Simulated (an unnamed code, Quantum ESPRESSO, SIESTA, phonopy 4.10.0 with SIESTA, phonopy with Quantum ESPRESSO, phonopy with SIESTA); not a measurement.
# SrHf (Pm-3m): converging finite-displacement phonons, part 3 of 3

Wanted: convergence of finite-displacement phonons of SrHf (Pm-3m).

Quantum ESPRESSO 7.5; DFT LDA, plane waves, GBRV ultrasoft pseudopotentials (first level; the others are named where they enter).

So far, highest optical zone-centre mode (no LO-TO term) (cm⁻¹): step 5 (from forces to phonons, Quantum ESPRESSO LDA (own cell)) 130; step 7 (from forces to phonons, basis TZP) 169; step 10 (force constants by phonopy, basis SZ) 165; step 13 (from forces to phonons, basis SZP) 167; step 16 (from forces to phonons, basis DZ) 180.

The structure was built from a prototype and need not be the compound's stable phase.

## (18) Forces on displaced atoms, basis DZP

Strictly confined atomic orbitals (DZP) keep the basis small; forces then carry an error of the basis and a ripple from the real-space grid.

This step: DFT LDA, numerical atomic orbitals (DZP), PseudoDojo norm-conserving pseudopotentials converted to PSML (SIESTA 5.4.2).

File forces.py:

```python
import os
import numpy as np
from ase.io import read, write
from ase.units import Rydberg
from ase.calculators.siesta import Siesta
from ase.calculators.siesta.parameters import Species
from glob import glob

def calculator(label):
    return Siesta(label='siesta', directory=label, command='mpirun -n 2 siesta < PREFIX.fdf > PREFIX.out', xc='PW92', basis_set='DZP',
                  energy_shift=0.01 * Rydberg, mesh_cutoff=800 * Rydberg, spin='non-polarized', pseudo_path=os.path.abspath('pseudo'), symlink_pseudos=True,
                  species=[Species(symbol=e, basis_set='DZP', pseudopotential=e + '.psml') for e in ['Hf', 'Sr']],
                  fdf_arguments={'kgrid.MonkhorstPack': ['12 0 0 0.0', '0 12 0 0.0', '0 0 12 0.0'], 'SCF.DM.Tolerance': 1e-6, 'MaxSCFIterations': 200, 'SCF.MustConverge': True,
                                 'ElectronicTemperature': '0.1 eV', 'SCF.Mixer.Weight': 0.2, 'SCF.Mixer.History': 8, 'Diag.ParallelOverK': True,
                                 'Grid.CellSampling': ['0.5 0.5 0.0', '0.5 0.0 0.5', '0.0 0.5 0.5']})

forces = []
for name in sorted(glob('POSCAR-*')):
    atoms = read(name, format='vasp')
    atoms.calc = calculator(name.replace('POSCAR', 'disp'))
    forces.append(atoms.get_forces())
    print(name, 'energy', round(atoms.get_potential_energy(), 6), 'eV  largest force', round(float(abs(forces[-1]).max()), 5), 'eV/A', flush=True)
np.save('forces.npy', np.array(forces))
```

File POSCAR:

```
Hf Sr
 1.0000000000000000
     3.8513327999999998    0.0000000000000000    0.0000000000000000
     0.0000000000000000    3.8513327999999998    0.0000000000000000
     0.0000000000000000    0.0000000000000000    3.8513327999999998
 Hf  Sr 
   1   1
Direct
  0.0000000000000000  0.0000000000000000  0.0000000000000000
  0.5000000000000000  0.5000000000000000  0.5000000000000000
```

File displace.py:

```python
import phonopy
from phonopy.interface.calculator import read_crystal_structure, write_supercells_with_displacements

cell, info = read_crystal_structure('POSCAR', interface_mode='vasp')
ph = phonopy.Phonopy(cell, supercell_matrix=[1, 1, 1], primitive_matrix='P')
ph.generate_displacements(distance=0.02)
write_supercells_with_displacements('vasp', ph.supercell, ph.supercells_with_displacements)
ph.save('phonopy_disp.yaml')
print(len(ph.supercells_with_displacements), 'displaced supercells of', len(ph.supercell), 'atoms')
```

Started as:

```bash
$ python displace.py
$ python forces.py
```

Log:

```text
POSCAR-001 energy -2463.292146 eV  largest force 0.13051 eV/A
POSCAR-002 energy -2463.292151 eV  largest force 0.13051 eV/A
```

The largest force component is 0.13 eV/Å.

## (19) Force constants by phonopy, basis DZP

File phonons.py:

```python
import numpy as np
import phonopy

ph = phonopy.load('phonopy_disp.yaml', produce_fc=False, is_nac=False)
f = np.load('forces.npy')
ph.forces = f - f.mean(axis=1, keepdims=True)
ph.produce_force_constants()
ph.symmetrize_force_constants()
ph.run_qpoints([[0, 0, 0]])
print('THz', np.round(ph.qpoints.frequencies[0], 3))
ph.set_irreps([0, 0, 0], degeneracy_tolerance=0.05)
ph.show_irreps()
```

Started as:

```bash
$ python phonons.py
```

Log:

```text
THz [-0.    -0.    -0.     5.209  5.209  5.209]

-------------------------------
  Irreducible representations
-------------------------------
q-point: [0. 0. 0.]
Point group: m-3m
Point group at q-point: m-3m

Original rotation matrices:

     1         2         3         4         5         6
 --------  --------  --------  --------  --------  --------
  1  0  0  -1  0  0   0 -1  0   0  1  0  -1  0  0   1  0  0
  0  1  0   0 -1  0   1  0  0  -1  0  0   0 -1  0   0  1  0
  0  0  1   0  0 -1   0  0  1   0  0 -1   0  0  1   0  0 -1

     7         8         9        10        11        12
 --------  --------  --------  --------  --------  --------
[...]
13        14        15        16        17        18
 --------  --------  --------  --------  --------  --------
[...]
37        38        39        40        41        42
[...]
43        44        45        46        47        48
[...]
Transformation matrix:

 1.000  0.000  0.000
 0.000  1.000  0.000
 0.000  0.000  1.000

[...]
C4        S4       C4^2       sgh       C2        sgd
[...]
C4^2       sgh       C2        sgd       C3        S6
[...]
C2        sgd       C3        S6        C4        S4
[...]
C3        S6        C2        sgd       C3        S6
[...]
C4        S4        C3        S6        C4        S4
[...]
C3        S6        C2        sgd       C3        S6
 --------  --------  --------  --------  --------  --------
[...]
C2        sgd       C3        S6        C4        S4
 --------  --------  --------  --------  --------  --------
[...]
0  0 -1   0  0  1   0  0 -1   0  0  1   0  0 -1   0  0  1
  0 -1  0   0  1  0  -1  0  0   1  0  0   0  1  0   0 -1  0

Character table:

  1 (  -0.000): T1u
    ( 3,   0.0) ( 3, 180.0) ( 1,   0.0) ( 1, 180.0) ( 1, 180.0) ( 1,   0.0)
    ( 1,   0.0) ( 1, 180.0) ( 1, 180.0) ( 1,   0.0) ( 1, 180.0) ( 1,   0.0)
    ( 1, 180.0) ( 1,   0.0) ( 1, 180.0) ( 1,   0.0) ( 0,   0.0) ( 0,   0.0)
[...]
4 (   5.209): T1u
[...]
( 0,   0.0) ( 0,   0.0) ( 1, 180.0) ( 1,   0.0) ( 0,   0.0) ( 0,   0.0)
    ( 1, 180.0) ( 1,   0.0) ( 0,   0.0) ( 0,   0.0) ( 1,   0.0) ( 1, 180.0)
```

The highest optical mode goes from 130 cm⁻¹ in the first run to 174 cm⁻¹ in the same cell.

## (20) The two compared: Quantum ESPRESSO LDA GBRV ultrasoft 40 (own cell) and SIESTA LDA DZP

Numbers from this step:

* root-mean-square difference: 43.94 cm⁻¹
* largest difference: 43.94 cm⁻¹

Optical modes, paired by symmetry label. Frequencies side by side, by row:

```csv
q (reciprocal lattice),mode,Quantum ESPRESSO LDA GBRV ultrasoft 40 (own cell) (cm⁻¹),SIESTA LDA DZP (cm⁻¹)
0 0 0,4,129.8,173.8
0 0 0,5,129.8,173.8
0 0 0,6,129.8,173.8
```

The largest difference on the solved modes is 43.9 cm⁻¹, 34 % of the first level's highest frequency, on a mode that goes from 130 to 174 cm⁻¹.

## (21) All levels side by side

Results are set side by side.

Optical modes at the zone centre, no LO-TO term. Levels:

| level | volume (Å³/atom) | highest (cm⁻¹) | median (cm⁻¹) | lowest optical (cm⁻¹) | imaginary modes |
| --- | --- | --- | --- | --- | --- |
| Quantum ESPRESSO LDA GBRV ultrasoft 40 (own cell) | 28.56 | 129.8 | 129.8 | 129.8 | 0 |
| SIESTA LDA TZP | 28.56 | 168.5 | 168.5 | 168.5 | 0 |
| SIESTA LDA SZ | 28.56 | 165.1 | 165.1 | 165.1 | 0 |
| SIESTA LDA SZP | 28.56 | 167.5 | 167.5 | 167.5 | 0 |
| SIESTA LDA DZ | 28.56 | 179.9 | 179.9 | 179.9 | 0 |
| SIESTA LDA DZP | 28.56 | 173.8 | 173.8 | 173.8 | 0 |

The highest mode spans 129.8 to 179.9 cm⁻¹ over the rows.

## (22) Summary of results

```
space group after relaxation                                                       : Pm-3m
highest and lowest optical mode, Quantum ESPRESSO LDA GBRV ultrasoft 40 (own cell) : 130 and 130 cm⁻¹
highest and lowest optical mode, SIESTA LDA TZP                                    : 168 and 168 cm⁻¹
highest and lowest optical mode, SIESTA LDA SZ                                     : 165 and 165 cm⁻¹
highest and lowest optical mode, SIESTA LDA SZP                                    : 168 and 168 cm⁻¹
highest and lowest optical mode, SIESTA LDA DZ                                     : 180 and 180 cm⁻¹
highest and lowest optical mode, SIESTA LDA DZP                                    : 174 and 174 cm⁻¹
highest optical zone-centre mode (no LO-TO term) (first level)                     : 129.8 cm⁻¹
```

In words: No other member holds the modes within 1 cm⁻¹ of SIESTA LDA TZP; the nearest moves one by 1.0 cm⁻¹, so the series doesn't show convergence. Against the plane-wave reference SIESTA LDA TZP misses by 30 % of its highest frequency (root mean square), an offset that the series doesn't resolve (program, basis, potentials). With Quantum ESPRESSO LDA the optical modes of SrHf at the zone centre lie at 130 cm⁻¹, so it is stable at Γ. No row of the table has an imaginary mode at the zone centre; other wavevectors were not solved. All members share one cell. These are harmonic frequencies at zero temperature: anharmonic shifts and linewidths and thermal expansion are left out. Spin-orbit coupling is left out, which can matter for the heavy elements here. In a metal the frequencies hang on the k mesh and the smearing, most of all near Kohn anomalies. The unnamed code's run uses PAW files made for PBE under another functional. The structure is a hypothetical one, built on a prototype. The electrons are smeared by 0.1 eV in the forces, which acts like an electron temperature; in a metal or semimetal, modes can move by several per cent with it and with the k mesh.

[Host names and launcher messages were left out of these logs when they were recorded.]

[Logs are printed without paths, hosts, clocks, repeated set-up lines and the standing remarks that a program may print on its own settings, such as how far it seeks lower states.]

[Hosts, paths, dates, database ids (printed as entryN), source tags and the programs' standing remarks are cut or masked in the printed files.]
